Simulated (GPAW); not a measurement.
```json
{"subject": "CrSi2As4 monolayer: simulated STM images", "lattice_ang": [[3.5714, 0.0, 0.0], [-1.7857, 3.0929, 0.0], [0.0, 0.0, 27.8658]], "atoms": [["As", 0.0, 0.0, 0.323], ["Si", 0.3333, 0.6667, 0.3641], ["As", 0.3333, 0.6667, 0.4497], ["Cr", 1.0, 1.0, 0.5], ["As", 0.3333, 0.6667, 0.5503], ["Si", 0.3333, 0.6667, 0.6359], ["As", 0.0, 0.0, 0.677]], "method": "GPAW, PAW setups; slab in vacuum (and 1 further level or step)", "program": "GPAW 26.7.0", "settings_of_one_run": "mode pw, cutoff 400 eV, PBE, k mesh (9, 9), fermi-dirac smearing, smearing width 0.05 eV, nbands 200, dipole on, probe 6.8 Å, height 3.5 Å, vac 9 Å, STM (-0.5, 0.5) V", "cost": "2 runs, 39 min in all on 1 thread of Arm Neoverse V1, shared host (the runs of this entry)", "notes": "This run has no spin polarisation, although Cr can carry a moment. The runs had no spin polarisation, so a magnetic state, which thin layers of d-metal atoms can have, wasn’t tested. The layer’s cell and atoms come from the relaxation; spin-orbit coupling and temperature are left out.", "results": {"work_function_upper_and_lower_face": "4.749 and 4.758 eV", "dipole_along_the_normal": "5.8e-4 e Å", "corrugation_at_minus_0p5_v": "0.163 Å", "corrugation_at_0p5_v": "0.253 Å"}}
```

[Logs are printed without paths, hosts, clocks, repeated set-up lines and the standing remarks that a program may print on its own settings, such as how far it seeks lower states.]

[Hosts, paths, dates, database ids (printed as entryN), source tags and the programs' standing remarks are cut or masked in the printed files.]
